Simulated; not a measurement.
# Simulated STM of Cu(111)-(2x2)-Na surface alloy, part 2 of 4

What would an STM show on Cu(111)-(2x2)-Na surface alloy at several biases?

Plane-wave DFT, LDA, built-in PAW (the session's first sound run).

So far, work function, upper face (eV): step 2 (relaxing the slab) 3.06.

### 3. Images and spectra

This step: plane-wave DFT, LDA, built-in PAW; Tersoff-Hamann images.

In the Tersoff-Hamann model the current follows the density of the states between the Fermi level and the bias, at the tip's place. That density is a faint tail, so the mesh is dense, empty bands are added and converged tightly, and narrow windows give the spectrum.

input.yaml

```yaml
crystal:
  lattice:
    - [5.1053109602, 0.0, 0.0]
    - [2.5526554801, 4.4213289857, 0.0]
    - [0.0, 0.0, 24.0967034153]
  atoms:
    - { symbol: Cu, position: [0.0, 0.0, 0.3527453467] }
    - { symbol: Cu, position: [0.0, 0.5, 0.3527453467] }
    - { symbol: Cu, position: [0.5, 0.0, 0.3527453467] }
    - { symbol: Cu, position: [0.5, 0.5, 0.3527453467] }
    - { symbol: Cu, position: [0.1666666667, 0.1666666667, 0.4392399362] }
    - { symbol: Cu, position: [0.1666666667, 0.6666666667, 0.4392399362] }
    - { symbol: Cu, position: [0.6666666667, 0.1666666667, 0.4392399362] }
    - { symbol: Cu, position: [0.6666666667, 0.6666666667, 0.4392399362] }
    - { symbol: Cu, position: [0.3362750577, 0.3362750577, 0.521101655] }
    - { symbol: Cu, position: [0.3362750577, 0.8274498847, 0.521101655] }
    - { symbol: Cu, position: [0.8274498847, 0.3362750577, 0.521101655] }
    - { symbol: Cu, position: [0.8333333333, 0.8333333333, 0.5204167343] }
    - { symbol: Cu, position: [-5.04698e-05, -5.04698e-05, 0.6002090481] }
    - { symbol: Cu, position: [-5.04698e-05, 0.5001009395, 0.6002090481] }
    - { symbol: Cu, position: [0.5001009395, -5.04698e-05, 0.6002090481] }
    - { symbol: Na, position: [0.5, 0.5, 0.6553190272] }
kpoints:
  mp_grid: { grid: [12, 12, 1] }
hamiltonian:
  xc: lda
scf:
  occupations: { method: fermi_dirac, width: 0.05 }
  convergence: { dr2_threshold: 1.0e-09 }
  n_extra_bands: 31
efield:
  axis: 3
  dipole_correction: true
  ramp_position: 0.97
  ramp_width: 0.06
output:
  band_densities:
    - { e_range: [-0.05, 0] }
    - { e_range: [-0.4, 0] }
    - { e_range: [-1.2, 0] }
    - { e_range: [0, 0.05] }
    - { e_range: [0, 0.4] }
    - { e_range: [0, 1.2] }
    - { e_range: [-2.0, -1.8] }
    - { e_range: [-1.8, -1.6] }
    - { e_range: [-1.6, -1.4] }
    - { e_range: [-1.4, -1.2] }
    - { e_range: [-1.2, -1.0] }
    - { e_range: [-1.0, -0.8] }
    - { e_range: [-0.8, -0.6] }
    - { e_range: [-0.6, -0.4] }
    - { e_range: [-0.4, -0.2] }
    - { e_range: [-0.2, 0.0] }
    - { e_range: [0.0, 0.2] }
    - { e_range: [0.2, 0.4] }
    - { e_range: [0.4, 0.6] }
    - { e_range: [0.6, 0.8] }
    - { e_range: [0.8, 1.0] }
    - { e_range: [1.0, 1.2] }
    - { e_range: [1.2, 1.4] }
    - { e_range: [1.4, 1.6] }
    - { e_range: [1.6, 1.8] }
    - { e_range: [1.8, 2.0] }
  band_residual_tolerance: 0.0001
  dos: { projected: true, e_range: [-5, 4] }
  write_potential: true
  write_density: true
  volumetric_format: npy
```

Command:

```console
> dft run input.yaml --threads 4 --pin off --max-ram 12288MiB --backend cpu --events-out ev --progress --plain --runs-dir out
```

Numbers of over 12 decimals in the logs are rounded to 6 here.

The log of the run:

```text
[...]
Crystal: 16 atoms, lattice volume = 543.917 Å³
Basis set: ecut = 420 eV, 10659 PW (Γ)
Bands: 178, of which v1, the nominal top of the filled ones, is band 147 counted from 1 (146 counted from 0)
Symmetry: 6 space group operations
[...]
k-points: 19 of 144 (time reversal used)
[...]
SCF iter   1: F=—  HF=-99797.535748 eV  |F-HF|=—  |Δ(HF+E_count)|=         —  Δρ=1.25e-2  dr2=4.52e-1  ethr=1.77e-3  p=0.229 e·Å  D=7.61e-2 V/Å  ΔV_dip=-1.83 eV  dr2_dipole=3.61e-2  V_vac-E_F(+/−)=3.27/5.11 eV  ⟨swp⟩=6.9  Hψ=13749  notcnv=0  defer=250
[...]
SCF iter  13: F=-99797.438024 eV  HF=-99797.438024 eV  |F-HF|=3.14e-9  |Δ(HF+E_count)|=   5.03e-9  Δρ=4.41e-7  dr2=7.52e-10  ethr=1.00e-12  p=0.264 e·Å  D=8.80e-2 V/Å  ΔV_dip=-2.12 eV  dr2_dipole=6.69e-11  V_vac-E_F(+/−)=3.05/5.16 eV  ⟨swp⟩=18.9  Hψ=19237  notcnv=0
SCF 1 converged in 13 iterations: F = -99797.438024 eV  dr2 = 7.52e-10
[...]
SCF converged after 13 iterations
Free energy (F): -99797.438024 eV
[...]
Internal energy: -99797.392265 eV  (E = F + TS)
E sigma→0 (E₀):  -99797.415144 eV
Entropy (-TS):   -0.045759 eV (-2.860 meV/atom)
Fermi energy:    2.867946 eV
Dipole field:    D = 0.087959 V/Å  (p = 0.264393 e·Å, saw-weighted, corrected)
Work function:   Φ+ = 3.0452 eV   Φ− = 5.1647 eV
[...]
--- Band table (eV; the first three rows and the last of 19) ---
  k-point 0: bands = [... 143 lower, 2.5214, 2.7219, 2.7219, 2.7272, 3.6624, 3.7778, 3.7778, 4.2638, ... 27 higher]
  k-point 1: bands = [... 143 lower, 2.2775, 2.6213, 2.7315, 2.8365, 3.1906, 3.6321, 3.6807, 4.2638, ... 27 higher]
  k-point 2: bands = [... 143 lower, 2.0147, 2.3269, 2.6918, 2.7433, 3.1856, 3.4378, 3.5800, 3.9639, ... 27 higher]
  k-point 18: bands = [... 143 lower, 1.3118, 1.3873, 2.2026, 2.2756, 2.5015, 4.1665, 4.1669, 4.6883, ... 27 higher]
--- Band densities, each state counted as filled ---
  window                                       electrons  max residual (eV)  cut levels
  e_range: [-0.05, 0]                           0.333333             3.0e-6           0
  e_range: [-0.4, 0]                            2.666667             3.0e-6           0
  e_range: [-1.2, 0]                            7.138889             3.0e-6           0
  e_range: [0, 0.05]                            0.000000                  -           0
  e_range: [0, 0.4]                             1.166667             1.4e-5           0
  e_range: [0, 1.2]                             5.125000             2.1e-5           0
  e_range: [-2, -1.8]                          12.402778             1.7e-6           0
  e_range: [-1.8, -1.6]                        14.055556             1.6e-6           0
  e_range: [-1.6, -1.4]                        11.569444             1.0e-6           0
  e_range: [-1.4, -1.2]                         2.152778             1.3e-6           0
  e_range: [-1.2, -1]                           1.125000             1.3e-6           0
  e_range: [-1, -0.8]                           1.041667             2.1e-6           0
  e_range: [-0.8, -0.6]                         1.527778             2.1e-6           0
  e_range: [-0.6, -0.4]                         0.777778             2.0e-6           0
  e_range: [-0.4, -0.2]                         0.708333             2.2e-6           0
  e_range: [-0.2, 0]                            1.958333             3.0e-6           0
  e_range: [0, 0.2]                             0.666667             4.2e-6           0
  e_range: [0.2, 0.4]                           0.500000             1.4e-5           0
  e_range: [0.4, 0.6]                           1.208333             2.1e-5           0
  e_range: [0.6, 0.8]                           1.597222             1.5e-5           0
  e_range: [0.8, 1]                             0.527778             5.7e-6           0
  e_range: [1, 1.2]                             0.625000             7.6e-6           0
  e_range: [1.2, 1.4]                           1.152778             6.8e-6           0
  e_range: [1.4, 1.6]                           1.444444             5.8e-6           0
  e_range: [1.6, 1.8]                           0.916667             3.9e-6           0
  e_range: [1.8, 2]                             0.625000             4.0e-6           0
```

The job ended after 88 s (4 threads of Arm Neoverse V2, shared host; peak memory 3.1 GiB).

The column dr2 measures how far the density is from self-consistency, as an energy; F and HF (Harris–Foulkes) agree once it is small.

This step gave:

* energy at zero smearing: -99797.4151 eV
* work function, upper face: 3.045 eV
* work function, lower face: 5.165 eV
* dipole along the normal: 0.2644 e·Å
* decay constant at -0.05 V: 0.8576 Å⁻¹
* decay constant at -0.4 V: 0.9171 Å⁻¹
* decay constant at -1.2 V: 0.9559 Å⁻¹
* decay constant at +0.4 V: 0.8677 Å⁻¹
* decay constant at +1.2 V: 0.8202 Å⁻¹
* step between the vacuum levels: -2.120 eV

Tip height over the top atom over a1 and a2. Constant current at the density 1.069e-04 e/Å^3, sample bias +0.4 V.

Ten even steps from '0' (2.94 Å) to '9' (3.09 Å):
```
122333332211100011
123344443321100001
123445554432100000
123456666543210000
123466777664321000
123567888876532111
123467899987643211
123467899998764321
223456899999865432
222346789999876432
222345678999876543
222234567888876543
221223456677766543
221122344566665443
221112233444544433
221111222333333332
222222222222222222
222222222211111111
```
Columns: a1 from 0 to 0.944; rows upwards: a2 from 0 to 0.944.

Tip height over the top atom over a1 and a2. Constant current at the density 8.128e-06 e/Å^3, sample bias +0.4 V.

Ten even steps from '0' (4.474 Å) to '9' (4.537 Å):
```
122333332211000001
123344443321000000
123445554432100000
123456666543210000
123466777664321000
123467888876432100
123467899987643211
123467899998764321
123456899999865432
222346789999876432
222345678999876543
222234567888876543
222223456677766543
221122344566665443
221112233444444433
222112222333333332
222222222222222222
122222222111111111
```
Columns: a1 from 0 to 0.944; rows upwards: a2 from 0 to 0.944.

Tip height over the top atom over a1 and a2. Constant current at the density 1.709e-04 e/Å^3, sample bias -1.2 V.

Ten even steps from '_' (2.964 Å) to '@' (3.040 Å):
```
------::::::::::--------------------
------------------------------------
--========++++++========------------
--====++************++====----------
--==++****##########****++==--------
--==++**####%%%%%%%%####**++==------
--====**##%%%%@@@@@@%%%%##**====----
----==++**##%%@@@@@@@@%%##**++==----
::----==**##%%@@@@@@@@@@%%##**==----
::::----==**##%%@@@@@@@@%%##**==----
::..::::--++**##%%@@@@@@%%##**++--::
........::--++**##%%%%%%%%##**++--::
..______..::--++**####%%####**++--::
..________..::--==****####****==--::
..__________..::--==++******++==--::
::..________..::----====++++====----
::....______....::----==========----
::::::........::::::----------------
```
Columns: a1 from 0 to 0.944; rows upwards: a2 from 0 to 0.944.

Tip height over the top atom over a1 and a2. Constant current at the density 9.918e-06 e/Å^3, sample bias -1.2 V.

Ten even steps from '0' (4.487 Å) to '9' (4.514 Å):
```
322222222233334333
333333333333333333
444455555444433333
445566666655444334
445677777776544333
445678888887654433
345678899988765433
334578899998875433
223467899999876432
222356789999876532
111235678999876532
111123567888876532
100012356788876532
100001235677776532
100000123456665432
110000112345555432
211000112234444432
221111112233444433
```
Columns: a1 from 0 to 0.944; rows upwards: a2 from 0 to 0.944.

Density over a1 and a2. Constant height 4.5 Å over the top atom, sample bias +1.2 V.

Ten even steps from '0' (3.89 × 1e-5 e/Å³) to '9' (4.26 × 1e-5 e/Å³):
```
112223222111000001
122333333221000000
123344544332100000
123455665543210000
123456777654321000
123467888876432100
123467899987643211
123457899998754321
112356899999865321
112345789999875432
212234678999876432
211223567888876532
211123345677765433
211112234556655432
211111223344444332
211111122233333322
111111111122222221
112222221111111111
```
Columns: a1 from 0 to 0.944; rows upwards: a2 from 0 to 0.944.

Table of local density of states 4 A over the top atom by energy, zero at the Fermi level; values in e/(Å³ eV):

| energy (eV) | mean over the cell | over Na (atom 16) | over Cu (atom 13) |
| --- | --- | --- | --- |
| -1.90 | 4.9e-6 | 4.8e-6 | 4.9e-6 |
| -1.70 | 5.6e-6 | 6.0e-6 | 5.4e-6 |
| -1.50 | 3.8e-6 | 3.9e-6 | 3.8e-6 |
| -1.30 | 4.7e-6 | 4.7e-6 | 4.7e-6 |
| -1.10 | 1.1e-5 | 1.1e-5 | 1.1e-5 |
| -0.90 | 1.8e-5 | 1.9e-5 | 1.8e-5 |
| -0.70 | 1.9e-5 | 2.1e-5 | 1.8e-5 |
| -0.50 | 1.1e-5 | 1.1e-5 | 1.1e-5 |
| -0.30 | 3.0e-5 | 3.0e-5 | 3.0e-5 |
| -0.10 | 4.1e-5 | 4.3e-5 | 4.1e-5 |
| -0.03 | 1.1e-4 | 1.2e-4 | 1.0e-4 |
| 0.03 | 0 | 0 | 0 |
| 0.10 | 4.2e-5 | 4.9e-5 | 4.0e-5 |
| 0.30 | 5.6e-5 | 5.8e-5 | 5.5e-5 |
| 0.50 | 4.0e-5 | 3.8e-5 | 4.1e-5 |
| 0.70 | 1.0e-4 | 1.2e-4 | 9.8e-5 |
| 0.90 | 6.0e-5 | 5.2e-5 | 6.2e-5 |
| 1.10 | 1.6e-4 | 1.8e-4 | 1.6e-4 |
| 1.30 | 1.1e-4 | 1.6e-4 | 1.0e-4 |
| 1.50 | 6.4e-5 | 8.6e-5 | 5.7e-5 |
| 1.70 | 2.1e-4 | 2.0e-4 | 2.1e-4 |
| 1.90 | 2.1e-4 | 3.2e-4 | 1.7e-4 |

States from 0 to 1.2 eV. Planar mean of the window's density against height over the top atom:

```csv
height over the top atom (Å),planar mean of the window's density (e/Å³)
1.50,0.00386
1.75,0.00282
2.00,0.00202
2.25,0.00142
2.50,9.9e-4
2.75,6.8e-4
3.00,4.6e-4
3.25,3.1e-4
3.50,2.1e-4
3.75,1.4e-4
4.00,9.2e-5
4.25,6.1e-5
4.50,4.0e-5
4.75,2.7e-5
5.00,1.7e-5
5.25,1.1e-5
5.50,7.5e-6
5.75,4.9e-6
6.00,3.2e-6
6.25,2.1e-6
6.50,1.4e-6
6.75,8.9e-7
```

Projected DOS per atom over height of the atomic layer and energy from the Fermi level. Layers: Cu4 Cu4 Cu4 Cu3 Na from below.

Values in states/eV, 22 rows by 5 columns, each cell a mean:
```
0.04 0.05 0.06 0.06 0.14
0.05 0.07 0.07 0.09 0.29
0.08 0.10 0.11 0.13 0.39
0.10 0.11 0.13 0.15 0.46
0.12 0.13 0.14 0.15 0.36
0.15 0.15 0.15 0.14 0.15
0.19 0.21 0.18 0.17 0.33
0.16 0.14 0.13 0.16 0.16
0.28 0.28 0.26 0.23 0.31
0.22 0.18 0.16 0.20 0.24
0.36 0.30 0.31 0.30 0.20
0.41 0.33 0.35 0.35 0.18
0.67 0.36 0.40 0.42 0.16
4.44 3.76 3.37 2.92 0.12
4.74 3.08 3.40 4.95 0.14
3.79 2.71 2.75 4.35 0.09
4.62 3.14 2.69 4.65 0.08
2.26 3.03 2.94 2.77 0.07
1.82 2.50 2.57 2.46 0.06
1.17 1.86 2.25 1.28 0.05
0.76 2.13 2.17 0.71 0.03
0.49 1.28 1.30 0.56 0.04
```
Columns: height of the atomic layer (Å) from 8.5 to 15.8 (not evenly spaced); rows upwards: energy from the Fermi level (eV) from -4.97 to 3.92.

Band density in the ca plane at fractional y = 0.500, with atoms of Cu and Na within 0.2 Å of it.

Values in units of 1e-2 Å⁻³, 8 rows by 16 columns, each cell a mean:
```
0.2 0.6 0.1 0.1 0.1 0.1 0.1 0.5 0.2 0.1 0.0 0.0 0.0 0.0 0.0 0.0
0.1 0.1 0.1 0.1 0.1 0.1 0.1 0.1 0.1 0.1 0.0 0.0 0.0 0.0 0.0 0.0
0.2 0.1 0.1 0.1 0.1 0.0 0.1 0.1 0.1 0.1 0.0 0.0 0.0 0.0 0.0 0.0
0.3 1.5 0.2 0.1 0.1 0.0 0.0 0.1 0.1 0.1 0.0 0.0 0.0 0.0 0.0 0.0
0.3 0.8 0.2 0.1 0.1 0.0 0.1 0.1 0.1 0.0 0.0 0.0 0.0 0.0 0.0 0.0
0.1 0.1 0.1 0.1 0.1 0.0 0.1 0.1 0.1 0.1 0.0 0.0 0.0 0.0 0.0 0.0
0.1 0.2 0.1 0.1 0.1 0.1 0.1 0.1 0.1 0.1 0.0 0.0 0.0 0.0 0.0 0.0
0.2 1.1 0.1 0.1 0.1 0.0 0.1 0.9 0.2 0.1 0.0 0.0 0.0 0.0 0.0 0.0
```
Columns run along c (16.0 Å, from fractional 0.30 to 0.96 of the cell), rows up along a (5.1 Å). Atoms in or near the plane, at fractional coordinates: Cu at (0.35, 0.00), Cu at (0.35, 0.50), Cu at (0.60, 0.00), Na at (0.66, 0.50).

Band density in the ca plane at fractional y = 0.500, with atoms of Cu and Na within 0.2 Å of it.

Ten steps, logarithmic in the rise over the least value, from '0' (0.00 Å⁻³) to '9' (0.28 Å⁻³), each cell a mean:
```
23468622222222222225864322100000000000000000
12345322233222233222433321100000000000000000
12333222233222333322233221100000000000000000
12333222233222333322222211100000000000000000
22333322233222333322221111100000000000000000
23357522222222333222211110000000000000000000
23479731222222333222110231000000000000000000
23468622222222333222110121000000000000000000
23344322233222333322211100000000000000000000
12333222233222333322222211100000000000000000
12333222233222333322222221100000000000000000
12333322233222333222333321100000000000000000
23357522222222222224653322100000000000000000
23479721222222222226984322100000000000000000
```
Columns run along c (16.0 Å, from fractional 0.30 to 0.96 of the cell), rows up along a (5.1 Å). Atoms in or near the plane, at fractional coordinates: Cu at (0.35, 0.00), Cu at (0.35, 0.50), Cu at (0.60, 0.00), Na at (0.66, 0.50).

Band density in the ca plane at fractional y = 0.500, with atoms of Cu and Na within 0.2 Å of it.

Values in units of 1e-1 Å⁻³, 8 rows by 16 columns, each cell a mean:
```
0.2 2.1 0.2 0.2 0.1 0.2 0.2 1.5 0.4 0.1 0.0 0.0 0.0 0.0 0.0 0.0
0.1 0.2 0.1 0.2 0.2 0.3 0.2 0.2 0.2 0.1 0.0 0.0 0.0 0.0 0.0 0.0
0.2 0.3 0.1 0.2 0.2 0.2 0.2 0.1 0.1 0.0 0.0 0.0 0.0 0.0 0.0 0.0
0.3 3.8 0.3 0.1 0.1 0.2 0.1 0.1 0.1 0.0 0.0 0.0 0.0 0.0 0.0 0.0
0.3 2.0 0.2 0.2 0.2 0.2 0.2 0.1 0.1 0.0 0.0 0.0 0.0 0.0 0.0 0.0
0.1 0.2 0.1 0.2 0.2 0.3 0.2 0.1 0.1 0.1 0.0 0.0 0.0 0.0 0.0 0.0
0.2 0.3 0.1 0.2 0.2 0.2 0.2 0.2 0.2 0.1 0.0 0.0 0.0 0.0 0.0 0.0
0.3 3.9 0.3 0.1 0.1 0.2 0.2 3.0 0.4 0.1 0.0 0.0 0.0 0.0 0.0 0.0
```
Columns run along c (16.0 Å, from fractional 0.30 to 0.96 of the cell), rows up along a (5.1 Å). Atoms in or near the plane, at fractional coordinates: Cu at (0.35, 0.00), Cu at (0.35, 0.50), Cu at (0.60, 0.00), Na at (0.66, 0.50).

By hand: a state at energy E under a flat barrier decays with κ = 0.512 √(barrier in eV) Å⁻¹. For the window at -0.05 V the mean barrier is 3.05 − (-0.03) = 3.07 eV, so κ = 0.90 Å⁻¹ for states at the zone centre; the fit gives 0.86 Å⁻¹. It is smaller, as where the barrier has not reached its full height so near the surface.

Over the biases and setpoints the corrugation runs from 0.022 to 0.24 Å.

(Part 2 of 4 ends here.)

[Logs are printed without paths, hosts, clocks, repeated set-up lines and the standing remarks that a program may print on its own settings, such as how far it seeks lower states.]

[Hosts, paths, dates, database ids (printed as entryN), source tags and the programs' standing remarks are cut or masked in the printed files.]
